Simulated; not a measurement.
# Simulated STM of V(100)-(3x1)-As, hollow site, part 4 of 4

Wanted: filled- and empty-state images of V(100)-(3x1)-As, hollow site.

Plane-wave DFT, LDA, built-in PAW (the session's first sound run).

So far, work function, upper face (eV): step 2 (relaxing the slab, LDA) 4.66; step 3 (images and spectra, LDA) 4.68; step 4 (another functional: hamiltonian.xc = "r2scan") 4.48; step 5 (another functional: hamiltonian.xc = "pbe") 4.40.

### Step 7. Varying the input: scf.convergence.dr2_threshold = 1e-08

Level of this step: plane-wave DFT, LDA, built-in PAW; Tersoff-Hamann images.

Another changed input: it repeats the earlier run that gave the images with scf.convergence.dr2_threshold from 1e-09 to 1e-08; its output block differs too.

Input file input.yaml:

```yaml
crystal:
  lattice:
    - [9.06, 0.0, 0.0]
    - [0.0, 3.02, 0.0]
    - [0.0, 0.0, 24.8103491181]
  atoms:
    - { symbol: V, position: [1.7e-09, 0.0, 0.3425989679] }
    - { symbol: V, position: [0.3333333317, 0.0, 0.3425989679] }
    - { symbol: V, position: [0.6666666667, 0.0, 0.3425989679] }
    - { symbol: V, position: [0.1666666667, 0.5, 0.4034606669] }
    - { symbol: V, position: [0.5000000017, 0.5, 0.4034606669] }
    - { symbol: V, position: [0.8333333317, 0.5, 0.4034606669] }
    - { symbol: V, position: [-1.85959e-05, 0.0, 0.459250198] }
    - { symbol: V, position: [0.3333519292, 0.0, 0.459250198] }
    - { symbol: V, position: [0.6666666667, 0.0, 0.4590092553] }
    - { symbol: V, position: [0.1666666667, 0.5, 0.5174609477] }
    - { symbol: V, position: [0.5015356268, 0.5, 0.5183722773] }
    - { symbol: V, position: [0.8317977065, 0.5, 0.5183722773] }
    - { symbol: V, position: [-0.006560198, 0.0, 0.57225756] }
    - { symbol: V, position: [0.3398935313, 0.0, 0.57225756] }
    - { symbol: V, position: [0.6666666667, 0.0, 0.5659164357] }
    - { symbol: As, position: [0.1666666667, 0.5, 0.6210029255] }
kpoints:
  mp_grid: { grid: [8, 20, 1] }
hamiltonian:
  xc: lda
scf:
  occupations: { method: fermi_dirac, width: 0.05 }
  convergence: { dr2_threshold: 1.0e-08 }
  n_extra_bands: 31
efield:
  axis: 3
  dipole_correction: true
  ramp_position: 0.97
  ramp_width: 0.06
output:
  band_densities: [{ e_range: [-1.0, 0] }, { e_range: [0, 1.0] }]
  write_potential: true
  write_density: true
  volumetric_format: npy
```

On the command line:

```console
dft run input.yaml --threads 4 --pin off --max-ram 12288MiB --backend cpu --events-out ev --progress --plain --runs-dir out
```

Numbers of over 12 decimals in the logs are rounded to 6 here.

Output:

```text
[...]
Crystal: 16 atoms, lattice volume = 678.841 Å³
Basis set: ecut = 420 eV, 13203 PW (Γ)
Bands: 136, of which v1, the nominal top of the filled ones, is band 105 counted from 1 (104 counted from 0)
Symmetry: 4 space group operations
[...]
k-points: 55 of 160
[...]
SCF iter   1: F=—  HF=-47672.649308 eV  |F-HF|=—  |Δ(HF+E_count)|=         —  Δρ=1.23e-2  dr2=2.30e0  ethr=1.77e-3  p=-0.086 e·Å  D=-2.30e-2 V/Å  ΔV_dip=0.57 eV  dr2_dipole=3.60e-2  V_vac-E_F(+/−)=4.64/4.07 eV  ⟨swp⟩=9.5  Hψ=33820  notcnv=0  defer=85
[...]
SCF iter  11: F=-47672.525269 eV  HF=-47672.525269 eV  |F-HF|=2.38e-9  |Δ(HF+E_count)|=   1.92e-8  Δρ=7.89e-7  dr2=6.62e-9  ethr=4.76e-12  p=-0.087 e·Å  D=-2.33e-2 V/Å  ΔV_dip=0.58 eV  dr2_dipole=2.19e-10  V_vac-E_F(+/−)=4.68/4.10 eV  ⟨swp⟩=13.1  Hψ=24041  notcnv=0
SCF 1 converged in 11 iterations: F = -47672.525269 eV  dr2 = 6.62e-9
[...]
SCF converged after 11 iterations
Free energy (F): -47672.525269 eV
[...]
Internal energy: -47672.368288 eV  (E = F + TS)
E sigma→0 (E₀):  -47672.446779 eV
Entropy (-TS):   -0.156981 eV (-9.811 meV/atom)
Fermi energy:    2.331001 eV
Dipole field:    D = -0.023287 V/Å  (p = -0.087363 e·Å, saw-weighted, corrected)
Work function:   Φ+ = 4.6756 eV   Φ− = 4.0978 eV
[...]
--- Band table (eV; the first three rows and the last of 55) ---
  k-point 0: bands = [... 101 lower, 2.3524, 2.4087, 2.4180, 2.5505, 2.5719, 2.5879, 2.7517, 2.7523, ... 27 higher]
  k-point 1: bands = [... 101 lower, 2.3278, 2.3511, 2.3912, 2.5196, 2.5703, 2.5787, 2.6274, 2.6873, ... 27 higher]
  k-point 2: bands = [... 101 lower, 2.2505, 2.3070, 2.3301, 2.3435, 2.4606, 2.4636, 2.6165, 2.6345, ... 27 higher]
  k-point 54: bands = [... 101 lower, 2.1778, 2.1831, 2.2638, 2.3051, 2.4462, 2.5034, 2.7127, 2.8731, ... 27 higher]
--- Band densities, each state counted as filled ---
  window                                       electrons  max residual (eV)  cut levels
  e_range: [-1, 0]                             26.600000             1.4e-5           0
  e_range: [0, 1]                              21.137500             4.7e-4           0
```

Elapsed: 3.7 min, on 4 threads of Arm Neoverse V2, shared host; peak memory 5.5 GiB; 15 min of CPU time.

Numbers from this step:

- energy at zero smearing: -47672.4468 eV
- work function, upper face: 4.676 eV
- work function, lower face: 4.098 eV
- dipole along the normal: -0.08736 e·Å
- decay constant at -1 V: 1.252 Å⁻¹
- decay constant at +1 V: 1.145 Å⁻¹
- step between the vacuum levels: 0.5778 eV

Tip height over the top atom over a1 and a2. Constant current at the density 5.351e-05 e/Å^3, sample bias -1 V.

Ten even steps from '0' (2.64 Å) to '9' (3.33 Å):
```
5666666543210000012345
5666666543210000012345
5667766543210000012345
5677776643210000012345
6778877653210000012345
6788887653210000012346
6788987654210000012346
6889988754210000012346
7899998754210000012356
7899998754210000012356
7899998754210000012356
7899998754210000012356
7899998754210000012356
7899998754210000012356
7899998754210000012356
6889988754210000012346
6788987654210000012346
6788887653210000012346
6778877653210000012345
5677776643210000012345
5667766543210000012345
5666666543210000012345
5666666543210000012345
5566666543210000012345
```
Columns: a1 from 0 to 0.984; rows upwards: a2 from 0 to 0.958.

Tip height over the top atom over a1 and a2. Constant current at the density 9.112e-05 e/Å^3, sample bias +1 V.

Ten even steps from '0' (2.76 Å) to '9' (3.37 Å):
```
3456654321000000000012
3456664321000000000012
3567765321000000000013
3567765421000000000013
4578875421000000000013
4678876421000000000013
4688886421000000000013
4689987421000000000023
4789987521000000000024
5789997521000000000024
5799997521000000000024
5799997531000000000024
5799997521000000000024
5789997521000000000024
4789987521000000000024
4689987421000000000023
4688886421000000000013
4678876421000000000013
4578875421000000000013
3567765421000000000013
3567765321000000000013
3456664321000000000012
3456654321000000000012
3456654321000000000112
```
Columns: a1 from 0 to 0.984; rows upwards: a2 from 0 to 0.958.

| quantity | this run | earlier run | difference |
| --- | --- | --- | --- |
| work function, upper face (eV) | 4.676 | 4.675 | 1.1e-4 |
| work function, lower face (eV) | 4.098 | 4.098 | -1.5e-4 |
| dipole along the normal (e·Å) | -0.08736 | -0.08732 | -3.8e-5 |
| decay constant at -1 V (Å⁻¹) | 1.252 | 1.252 | -1.4e-6 |
| corrugation at -1 V, setpoint from 3 Å (Å) | 0.6905 | 0.6905 | -2.4e-6 |
| decay constant at +1 V (Å⁻¹) | 1.145 | 1.145 | 2.4e-5 |
| corrugation at +1 V, setpoint from 3 Å (Å) | 0.6117 | 0.6117 | -3.4e-6 |

Nothing in the table moves by 0.01 in its unit (for the dipole 0.5 % and 5e-5 e·Å). The run took 11 SCF cycles against 12.

### Step 8. Outcome

```
work function                                                       : 4.68 eV
filled states, sample bias -0.3 V, setpoint the mean density at 3 Å : corrugation 0.65 Å, highest over As
filled states, sample bias -0.3 V, setpoint the mean density at 5 Å : corrugation 0.30 Å, highest over As
filled states, sample bias -1 V, setpoint the mean density at 3 Å   : corrugation 0.69 Å, highest over As
filled states, sample bias -1 V, setpoint the mean density at 5 Å   : corrugation 0.37 Å, highest over As
filled states, sample bias -2 V, setpoint the mean density at 3 Å   : corrugation 0.84 Å, highest over As
filled states, sample bias -2 V, setpoint the mean density at 5 Å   : corrugation 0.46 Å, highest over As
empty states, sample bias +0.3 V, setpoint the mean density at 3 Å  : corrugation 0.70 Å, highest over As
empty states, sample bias +0.3 V, setpoint the mean density at 5 Å  : corrugation 0.35 Å, highest over As
empty states, sample bias +1 V, setpoint the mean density at 3 Å    : corrugation 0.61 Å, highest over As
empty states, sample bias +1 V, setpoint the mean density at 5 Å    : corrugation 0.32 Å, highest over As
empty states, sample bias +2 V, setpoint the mean density at 3 Å    : corrugation 0.67 Å, highest over As
empty states, sample bias +2 V, setpoint the mean density at 5 Å    : corrugation 0.42 Å, highest over As
```

In words: The bright spots lie over As in the filled states and over As in the empty states, with corrugations from 0.30 to 0.84 Å. Between 3 and 5 Å the density falls as exp(−2κz) with κ from 1.08 to 1.30 Å⁻¹, so the current drops by a factor of 8.7 to 13 per ångström. The Tersoff-Hamann model takes an s-wave tip and leaves out forces between tip and sample. The in-plane cell was held at the value typed in, not relaxed. The main runs have no spin polarisation; a magnetic state could lie lower and would change these results. Spin-orbit coupling is left out.

[Logs are printed without paths, hosts, clocks, repeated set-up lines and the standing remarks that a program may print on its own settings, such as how far it seeks lower states.]

[Hosts, paths, dates, database ids (printed as entryN), source tags and the programs' standing remarks are cut or masked in the printed files.]
